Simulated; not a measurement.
# The 1T-BiTeI monolayer under a gate

Wanted: Fermi level and gate voltage of the 1T-BiTeI monolayer as it is charged.

Program: an electronic-structure code. Level of theory: plane-wave DFT, LDA, built-in PAW. Results are calculated unless marked as measured.

### Step 1. Starting point

The cell holds 3 atoms: 1 I, 1 Bi and 1 Te. Its edges and angles: a = 4.377 Å, b = 4.377 Å, c = 37.426 Å, α = 90.0°, β = 90.0°, γ = 120.0°. Vacuum lies along c.

### Step 2. Relaxation

The starting cell is a guess, so the in-plane lattice and the atoms are relaxed first, with the slab cut off from its images along the normal.

Contents of input.yaml:

```yaml
crystal:
  lattice:
    - [4.37725, 0.0, 0.0]
    - [-2.188625, 3.7908096987, 0.0]
    - [0.0, 0.0, 37.4256481377]
  atoms:
    - { symbol: I, position: [0.6666666667, 0.3333333333, 0.4569059148] }
    - { symbol: Bi, position: [0.0, 0.0, 0.5019301871] }
    - { symbol: Te, position: [0.3333333333, 0.6666666667, 0.5430940852] }
  periodic: [true, true, false]
kpoints:
  mp_grid: { grid: [12, 12, 1] }
hamiltonian:
  xc: lda
scf:
  occupations: { method: fermi_dirac, width: 0.05 }
  convergence: { dr2_threshold: 1.0e-09 }
relax:
  f_tol: 0.004
  max_steps: 90
  cell: {}
output:
  write_potential: true
  write_density: true
  volumetric_format: npy
```

Run with:

```sh
dft run input.yaml --threads 4 --pin off --max-ram 6144MiB --backend cpu --events-out ev --progress --plain --runs-dir out
```

Numbers of over 12 decimals in the logs are rounded to 6 here.

The program printed:

```text
Warning: relax.cell: scf.convergence.dr2_threshold = 1e-9 eV is looser than the 1.71509162412e-10 eV advised for a relaxation that steers and ends on the stress (1e-10 eV for each atom of the cell: 3, times the square of relax.cell.stress_2d_tol = 0.05 N/m over 13.2 Å (the atoms' height at the walk's start and 5 Å past either face), 3.781e-2 GPa, over a crystal's default 0.05). What an SCF threshold leaves in a stress goes as its square root, and in the free energy as the threshold itself, and one threshold admits the most on a small cell: [figures from the program's tests cut] Set scf.convergence.dr2_threshold to 1.71509162412e-10 eV or tighter. [rest of the remark cut]
Engine: dft, aarch64-unknown-linux-gnu
Pseudopotentials: kind: paw
Pseudopotential: I, paw, valence charge 17, recommended cutoff 420 eV (normal), I.paw
Pseudopotential: Bi, paw, valence charge 15, recommended cutoff 420 eV (normal), Bi.paw
Pseudopotential: Te, paw, valence charge 16, recommended cutoff 420 eV (normal), Te.paw
Functional definition: SPW92
  exchange = slater_x
  correlation = pw_c
Crystal: 3 atoms, lattice volume = 621.016 Å³
Basis set: ecut = 420 eV, 12251 PW (Γ)
Bands: 29, of which v1, the nominal top of the filled ones, is band 24 counted from 1 (23 counted from 0)
Symmetry: 6 space group operations
Space group: P3m1 (ITA 156), of the structure as read, at distance tolerance 8.5e-5 Å
k-points: 19 of 144 (time reversal used)
Non-local potential: I, projectors of the file, l = 0: 2, l = 1: 2, l = 2: 2, l = 3: 2
Non-local potential: Bi, projectors of the file, l = 0: 2, l = 1: 2, l = 2: 2, l = 3: 2
Non-local potential: Te, projectors of the file, l = 0: 2, l = 1: 2, l = 2: 2, l = 3: 2
PAW form: soft (Blöchl's): semilocal exchange-correlation on the pseudo side does not see the compensation charge
PAW frozen core: I, regenerated for the run's functional, and the local potential with it (the file was generated under x = pbe(κ = 0.804, μ = 0.219515), c = pbe(β = 0.066725))
PAW frozen core: Bi, regenerated for the run's functional, and the local potential with it (the file was generated under x = pbe(κ = 0.804, μ = 0.219515), c = pbe(β = 0.066725))
PAW frozen core: Te, regenerated for the run's functional, and the local potential with it (the file was generated under x = pbe(κ = 0.804, μ = 0.219515), c = pbe(β = 0.066725))
PAW one-centre angular grid: I, 590 points (default); XC on 64 Gauss nodes
PAW one-centre angular grid: Bi, 590 points (default); XC on 64 Gauss nodes
PAW one-centre angular grid: Te, 590 points (default); XC on 64 Gauss nodes
Initial density: superposition of atomic densities (neutral atoms: chi_scale 0, normalization atom), corrected by the library's trained network
Initial wavefunctions: pseudopotential atomic-orbital guess
Functional: x = slater, c = lda
SCF iter   1: F=—  HF=-26269.462885 eV  |F-HF|=—  |Δ(HF+E_count)|=         —  Δρ=2.15e-3  dr2=2.21e-1  ethr=1.77e-3  ⟨swp⟩=18.4  Hψ=4455  notcnv=0
preconditioner: auto → Resta (q_TF=auto, 1.781 Å⁻¹)  ε∞=1.5  [insulator: Δε(μ)=1.035 eV  Ē_g=9.218 eV  σ=0.050 eV  W_gap=1.00  n_scr=62 (ndim 8)  ℏωp=6.3 eV  f_vac=0.805  D(μ)=0.00/eV (n_scr^D=0)  ε∞_Penn≈1.5  vacuum switching on, ρ_ref=6.2e-3 e/Å³]
SCF iter   2: F=—  HF=-26269.570858 eV  |F-HF|=—  |Δ(HF+E_count)|=   1.08e-1  Δρ=3.93e-3  dr2=1.46e0  ethr=4.60e-4  ⟨swp⟩=6.7  Hψ=1512  notcnv=0  defer=15  recentre
SCF iter   3: F=—  HF=-26269.441428 eV  |F-HF|=—  |Δ(HF+E_count)|=   1.29e-1  Δρ=1.27e-3  dr2=3.25e-2  ethr=4.60e-4  ⟨swp⟩=5.6  Hψ=1320  notcnv=0  defer=16
SCF iter   4: F=—  HF=-26269.437814 eV  |F-HF|=—  |Δ(HF+E_count)|=   3.61e-3  Δρ=4.32e-4  dr2=7.11e-4  ethr=6.77e-5  ⟨swp⟩=2.9  Hψ=884  notcnv=0  defer=15
SCF iter   5: F=—  HF=-26269.437914 eV  |F-HF|=—  |Δ(HF+E_count)|=   9.93e-5  Δρ=1.14e-4  dr2=1.27e-4  ethr=1.48e-6  ⟨swp⟩=3.9  Hψ=1243  notcnv=0  defer=15
SCF iter   6: F=—  HF=-26269.437919 eV  |F-HF|=—  |Δ(HF+E_count)|=   5.31e-6  Δρ=3.76e-5  dr2=9.37e-6  ethr=2.65e-7  ⟨swp⟩=3.4  Hψ=962  notcnv=0  defer=15
SCF iter   7: F=—  HF=-26269.437922 eV  |F-HF|=—  |Δ(HF+E_count)|=   3.11e-6  Δρ=8.15e-6  dr2=4.99e-7  ethr=1.95e-8  ⟨swp⟩=3.0  Hψ=1060  notcnv=0  defer=15
SCF iter   8: F=—  HF=-26269.438059 eV  |F-HF|=—  |Δ(HF+E_count)|=   1.37e-4  Δρ=2.24e-6  dr2=2.46e-8  ethr=1.04e-9  ⟨swp⟩=3.8  Hψ=1177  notcnv=0  defer=15
SCF iter   9: F=—  HF=-26269.438059 eV  |F-HF|=—  |Δ(HF+E_count)|=   2.16e-8  Δρ=5.69e-7  dr2=2.33e-9  ethr=5.13e-11  ⟨swp⟩=2.3  Hψ=1069  notcnv=0  defer=15
SCF iter  10: F=-26269.438059 eV  HF=-26269.438059 eV  |F-HF|=4.37e-11  |Δ(HF+E_count)|=   2.16e-9  Δρ=2.07e-7  dr2=3.40e-10  ethr=2.08e-12  ⟨swp⟩=12.3  Hψ=4133  notcnv=0
SCF 1 converged in 10 iterations: F = -26269.438059 eV  dr2 = 3.40e-10
  greatest PAW one-centre occupation: 1.000 electrons in one spin orbital (limit 2), on the I atom at site 0 (counted from 0), in its partial waves of l = 2
relax step   1: F+E_penalty+E_count = -26269.43805898 eV  Δ(F+E_penalty+E_count) = +0.000e0 eV  max|allowed force component| = 1.453e0 eV/Å  Δτ_max = 0.0000 Å  P = +2.223 N/m  Ω = 621.016 Å³  fix = [c, alpha, beta]  reactions: c +0.000 N/m  (10 SCF iters, accepted)
Crystal: 3 atoms, lattice volume = 624.137 Å³
Basis set: ecut = 420 eV, 12299 PW (Γ)
Initial density: handed on by an earlier stage of this run
Initial wavefunctions: those handed on with the density
iter 1 solved again at ethr=2.85e-4 eV; its pass at ethr=3.10e-3 eV (dr2=1.37e-1 eV) is discarded
SCF iter   1: F=—  HF=-26269.708817 eV  |F-HF|=—  |Δ(HF+E_count)|=         —  Δρ=2.24e-3  dr2=1.52e-1  ethr=2.85e-4  ⟨swp⟩=2.4  Hψ=3995  notcnv=0
preconditioner: auto → Resta (q_TF=auto, 1.779 Å⁻¹)  ε∞=1.5  [insulator: Δε(μ)=1.272 eV  Ē_g=8.923 eV  σ=0.050 eV  W_gap=1.00  n_scr=62 (ndim 8)  ℏωp=6.3 eV  f_vac=0.795  D(μ)=0.00/eV (n_scr^D=0)  ε∞_Penn≈1.5  vacuum switching on, ρ_ref=5.8e-3 e/Å³]
SCF iter   2: F=—  HF=-26269.785515 eV  |F-HF|=—  |Δ(HF+E_count)|=   7.67e-2  Δρ=3.42e-3  dr2=1.16e0  ethr=2.85e-4  ⟨swp⟩=6.3  Hψ=1899  notcnv=0  defer=14  recentre
SCF iter   3: F=—  HF=-26269.693133 eV  |F-HF|=—  |Δ(HF+E_count)|=   9.24e-2  Δρ=1.42e-3  dr2=3.13e-2  ethr=2.85e-4  ⟨swp⟩=5.4  Hψ=1191  notcnv=0  defer=15
SCF iter   4: F=—  HF=-26269.688896 eV  |F-HF|=—  |Δ(HF+E_count)|=   4.24e-3  Δρ=4.32e-4  dr2=7.04e-4  ethr=6.52e-5  ⟨swp⟩=2.2  Hψ=730  notcnv=0  defer=15
SCF iter   5: F=—  HF=-26269.688862 eV  |F-HF|=—  |Δ(HF+E_count)|=   3.42e-5  Δρ=1.76e-4  dr2=1.31e-4  ethr=1.47e-6  ⟨swp⟩=3.4  Hψ=1149  notcnv=0  defer=15
[...]
SCF iter   7: F=—  HF=-26269.696509 eV  |F-HF|=—  |Δ(HF+E_count)|=   3.34e-6  Δρ=3.51e-6  dr2=1.30e-7  ethr=1.31e-8  ⟨swp⟩=2.9  Hψ=1079  notcnv=0  defer=12
SCF iter   8: F=—  HF=-26269.696639 eV  |F-HF|=—  |Δ(HF+E_count)|=   1.31e-4  Δρ=2.08e-6  dr2=4.86e-8  ethr=2.71e-10  ⟨swp⟩=3.8  Hψ=1144  notcnv=0  defer=12
SCF iter   9: F=—  HF=-26269.696639 eV  |F-HF|=—  |Δ(HF+E_count)|=   9.11e-9  Δρ=4.22e-7  dr2=1.80e-9  ethr=1.01e-10  ⟨swp⟩=2.3  Hψ=923  notcnv=0  defer=12
SCF iter  10: F=-26269.696639 eV  HF=-26269.696639 eV  |F-HF|=7.28e-12  |Δ(HF+E_count)|=  1.75e-10  Δρ=7.90e-8  dr2=8.75e-11  ethr=2.08e-12  ⟨swp⟩=12.6  Hψ=4223  notcnv=0
SCF 3 converged in 10 iterations: F = -26269.696639 eV  dr2 = 8.75e-11
relax step   3: F+E_penalty+E_count = -26269.69663948 eV  Δ(F+E_penalty+E_count) = -7.659e-3 eV  max|allowed force component| = 1.796e-1 eV/Å  Δτ_max = 0.0622 Å  P = -0.873 N/m  Ω = 622.452 Å³  energy of the carried Pulay correction = -5.002e-5 eV  fix = [c, alpha, beta]  reactions: c -0.000 N/m  (10 SCF iters, accepted)
[...]
relax step   4: F+E_penalty+E_count = -26269.71162135 eV  Δ(F+E_penalty+E_count) = -1.498e-2 eV  max|allowed force component| = 3.957e-2 eV/Å  Δτ_max = 0.0235 Å  P = -0.565 N/m  Ω = 611.056 Å³  energy of the carried Pulay correction = +3.522e-4 eV  fix = [c, alpha, beta]  reactions: c -0.000 N/m  (9 SCF iters, accepted)
[...]
relax step   5: F+E_penalty+E_count = -26269.71902155 eV  Δ(F+E_penalty+E_count) = -7.400e-3 eV  max|allowed force component| = 6.528e-2 eV/Å  Δτ_max = 0.0251 Å  P = -0.052 N/m  Ω = 595.619 Å³  energy of the carried Pulay correction = +9.173e-4 eV  fix = [c, alpha, beta]  reactions: c -0.000 N/m  (8 SCF iters, accepted)
[...]
relax step   6: F+E_penalty+E_count = -26269.71927639 eV  Δ(F+E_penalty+E_count) = -2.548e-4 eV  max|allowed force component| = 9.765e-3 eV/Å  Δτ_max = 0.0048 Å  P = +0.005 N/m  Ω = 594.891 Å³  energy of the carried Pulay correction = +9.446e-4 eV  fix = [c, alpha, beta]  reactions: c +0.000 N/m  (8 SCF iters, accepted)
[...]
relax step   7: F+E_penalty+E_count = -26269.71929061 eV  Δ(F+E_penalty+E_count) = -1.422e-5 eV  max|allowed force component| = 3.750e-4 eV/Å  Δτ_max = 0.0013 Å  P = -0.002 N/m  Ω = 594.729 Å³  energy of the carried Pulay correction = +9.507e-4 eV  fix = [c, alpha, beta]  reactions: c -0.000 N/m  (6 SCF iters, accepted)
Initial wavefunctions: pseudopotential atomic-orbital guess (no wavefunctions were taken with the density)
iter 1 solved again at ethr=2.24e-6 eV; its pass at ethr=3.10e-3 eV (dr2=1.07e-3 eV) is discarded
SCF iter   1: F=—  HF=-26269.718465 eV  |F-HF|=—  |Δ(HF+E_count)|=         —  Δρ=2.08e-5  dr2=4.64e-7  ethr=2.24e-6  ⟨swp⟩=5.2  Hψ=5958  notcnv=0
eigensolver tolerance schedule: the retry pair's looser diagonalisation over-reported the residual by 2313.28 of it (diagonalisation noise at an unbounded share of the residual, at the tolerance the schedule requests for it); recorded, not acted on — ethr = c·dr2/N_el stays at c = 1.0e-1
SCF iter   2: F=—  HF=-26269.718385 eV  |F-HF|=—  |Δ(HF+E_count)|=   7.93e-5  Δρ=9.85e-6  dr2=1.05e-7  ethr=9.66e-10  ⟨swp⟩=5.3  Hψ=1813  notcnv=0
SCF iter   3: F=—  HF=-26269.718385 eV  |F-HF|=—  |Δ(HF+E_count)|=   2.91e-8  Δρ=2.58e-6  dr2=2.46e-7  ethr=2.19e-10  ⟨swp⟩=2.6  Hψ=1032  notcnv=0
SCF iter   4: F=—  HF=-26269.718385 eV  |F-HF|=—  |Δ(HF+E_count)|=   8.65e-9  Δρ=2.20e-6  dr2=3.95e-7  ethr=2.19e-10  ⟨swp⟩=3.6  Hψ=949  notcnv=0
SCF iter   5: F=—  HF=-26269.718385 eV  |F-HF|=—  |Δ(HF+E_count)|=   2.79e-8  Δρ=8.88e-7  dr2=3.72e-8  ethr=2.19e-10  ⟨swp⟩=1.7  Hψ=616  notcnv=0
SCF iter   6: F=—  HF=-26269.718385 eV  |F-HF|=—  |Δ(HF+E_count)|=   2.79e-9  Δρ=2.86e-7  dr2=1.79e-9  ethr=7.75e-11  ⟨swp⟩=1.7  Hψ=629  notcnv=0
SCF iter   7: F=-26269.718385 eV  HF=-26269.718385 eV  |F-HF|=6.55e-11  |Δ(HF+E_count)|=  1.67e-10  Δρ=6.96e-8  dr2=1.36e-11  ethr=2.08e-12  ⟨swp⟩=17.5  Hψ=4575  notcnv=0
SCF 8 converged in 7 iterations: F = -26269.718385 eV  dr2 = 1.36e-11
relax step   8: F+E_penalty+E_count = -26269.71838531 eV  Δ(F+E_penalty+E_count) = +9.053e-4 eV  max|allowed force component| = 3.446e-4 eV/Å  Δτ_max = 0.0000 Å  P = -0.004 N/m  Ω = 594.729 Å³  fix = [c, alpha, beta]  reactions: c -0.000 N/m  stress off target by 3.76e-3 N/m on what of the cell is left free  SCF on the basis re-selected at this cell (its energy is not comparable with the rows above)  (7 SCF iters)
basis re-selected at this cell: Δ(F+E_penalty+E_count) = +9.053e-4 eV, ΔP = -0.002 N/m vs the last step (what re-selecting the basis moved, of the pressure what is left beyond the Pulay correction that the steps carried, after the strain that the cell walked since its last selection, with what the two solves' SCF thresholds leave and, on support functions, any second-order correction that the steps lacked; it is no m [...]
WARN: The output density's exchange-correlation potential varies sharply where the density is thin. Do not read a vacuum level from v_tot or v_xc, or from such a field of the output density. On a cell that repeats whose density bears no net charge and no dipole along the vacuum's axis use v_es (v_loc + v_h of the components); under efield.dipole_correction with no amplitude use v_es + v_field, which holds any externa [...]
SCF converged after 7 iterations
Free energy (F): -26269.718385 eV
Harris-Foulkes:  -26269.718385 eV  (|F-HF|=6.55e-11)
Internal energy: -26269.718385 eV  (E = F + TS)
E sigma→0 (E₀):  -26269.718385 eV
Entropy (-TS):   -0.000000 eV (-0.000 meV/atom)
Fermi energy:    -5.056386 eV
--- Per-component energies (eV) ---
  E_band       = -1391.656123
  E_kinetic    = 674.213976
  E_local      = -102880.126194  (includes V_loc(G=0)·N_el)
  E_nonlocal   = 174.525248
  E_hartree    = 51054.260975
  E_xc         = -402.247358
  E_vxc        = -378.753336  (∫ρ·V_xc dr)
  E_paw        = -19521.782941  (= ΣΔE_a)
  E_vpaw       = -1090.037146  (= ΣTr[D̂ρ^β])
  E_aug_tail   = -0.000651  (compensation charges beyond the density's cutoff)
  E_ewald      = 44629.983568
  E_core_change = 1.454991  (= ΣΔE_core)
  E_smearing   = -0.000000  (= −TS)
  E_closure    = 0.000000  (closes the sum)
  Σ components = -26269.718385   (vs F -26269.718385, Δ=0.00e0)
--- Forces (eV/Å), atoms counted from 1 ---
  atom   1  I      0.00000000    -0.00000000     0.00008088
  atom   2  Bi    -0.00000000    -0.00000000    -0.00040371
  atom   3  Te     0.00000000     0.00000000    -0.00046827
  max |Σ_I F_I| component: 7.91e-4 eV/Å
--- 2D stress c σ (N/m, compression-positive) ---
       -0.003761       0.000000      -0.000000
        0.000000      -0.003761      -0.000000
       -0.000000      -0.000000      -0.000000
  P = ½ c Tr σ = -0.0038 N/m
--- Band table (eV; the first three rows and the last of 19) ---
  k-point 0: bands = [... 20 lower, -7.0068, -6.3880, -6.2886, -6.2886, -4.3624, -3.6054, -3.6054, -0.7647, ... 1 higher]
  k-point 1: bands = [... 20 lower, -7.1464, -6.7066, -6.2955, -6.0063, -4.0596, -3.5787, -3.4855, -0.6392, ... 1 higher]
  k-point 2: bands = [... 20 lower, -7.4558, -7.1113, -6.3513, -5.9181, -3.9232, -3.2082, -3.0146, -0.4879, ... 1 higher]
  k-point 18: bands = [... 20 lower, -9.1689, -7.2385, -7.0869, -6.5021, -3.0487, -2.5495, -2.1324, 0.8638, ... 1 higher]
  the weakly bound empty levels are not read free of the cell's end (no_gap_told)
--- Relaxed structure (7 steps of the walk, 7 accepted, 1 SCFs on fresh bases) ---
  F+E_penalty+E_count = -26269.71838531 eV   max|allowed force component| = 3.446e-4 eV/Å   (the final SCF, on the basis selected at the relaxed cell)
  cell:  # Å, volume = 594.7289 Å³
    - [4.283606, 0.0, 0]
    - [-2.141803, 3.709712, 0]
    - [0, 0, 37.4256481377]
  atoms:
    - { symbol: I, position: [0.666667, 0.333333, 0.449160] }
    - { symbol: Bi, position: [0, 0, 0.503604] }
    - { symbol: Te, position: [0.333333, 0.666667, 0.549166] }
```

Run time: 71 s. Hardware: 4 threads of Arm Neoverse V2, shared host; peak memory 0.97 GiB.

Step by step:

```
step  energy less that of the first step (eV)  largest force component (eV/Å)  volume (Å³)
   1                                   0.0000                          1.4532       621.02
   2                                  -0.2509                          0.2499       624.14
   3                                  -0.2586                          0.1796       622.45
   4                                  -0.2736                          0.0396       611.06
   5                                  -0.2810                          0.0653       595.62
   6                                  -0.2812                          0.0098       594.89
   7                                  -0.2812                          0.0004       594.73
  8*                                  -0.2803                          0.0003       594.73
```

Relaxation steps marked * repeat the geometry before them on a plane-wave basis chosen anew for their cell, so energy and pressure can jump there.

The run keeps the 6 symmetry operations that it works with, so distortions that break them were not tested.

```
cell as run  before  after  change
      a (Å)   4.377  4.284  -2.1 %
      b (Å)   4.377  4.284  -2.1 %
```

The atoms that moved most (Å, along periodic axes as changes of fractional coordinates times the final cell, across vacuum about the mean position):

```
atom     dx     dy      dz  length
  I1  0.000  0.000  -0.290   0.290
 Te3  0.000  0.000   0.227   0.227
 Bi2  0.000  0.000   0.063   0.063
```

The relaxed structure:

```xyz
3
Lattice="4.2836 0.0000 0.0000 -2.1418 3.7097 0.0000 0.0000 0.0000 37.4256" Properties=species:S:1:pos:R:3
I     2.1418    1.2366   16.8101
Bi    0.0000    0.0000   18.8477
Te    0.0000    2.4731   20.5529
```

The lattice constant a goes from 4.377 to 4.284 Å.

[end of part 1 of 3]

[Logs are printed without paths, hosts, clocks, repeated set-up lines and the standing remarks that a program may print on its own settings, such as how far it seeks lower states.]

[Hosts, paths, dates, database ids (printed as entryN), source tags and the programs' standing remarks are cut or masked in the printed files.]

[Maps of the electrostatic potential energy from the program leave out the sawtooth potential of an applied field or a dipole correction, so their vacuum need not be flat; planar profiles and work functions include it.]
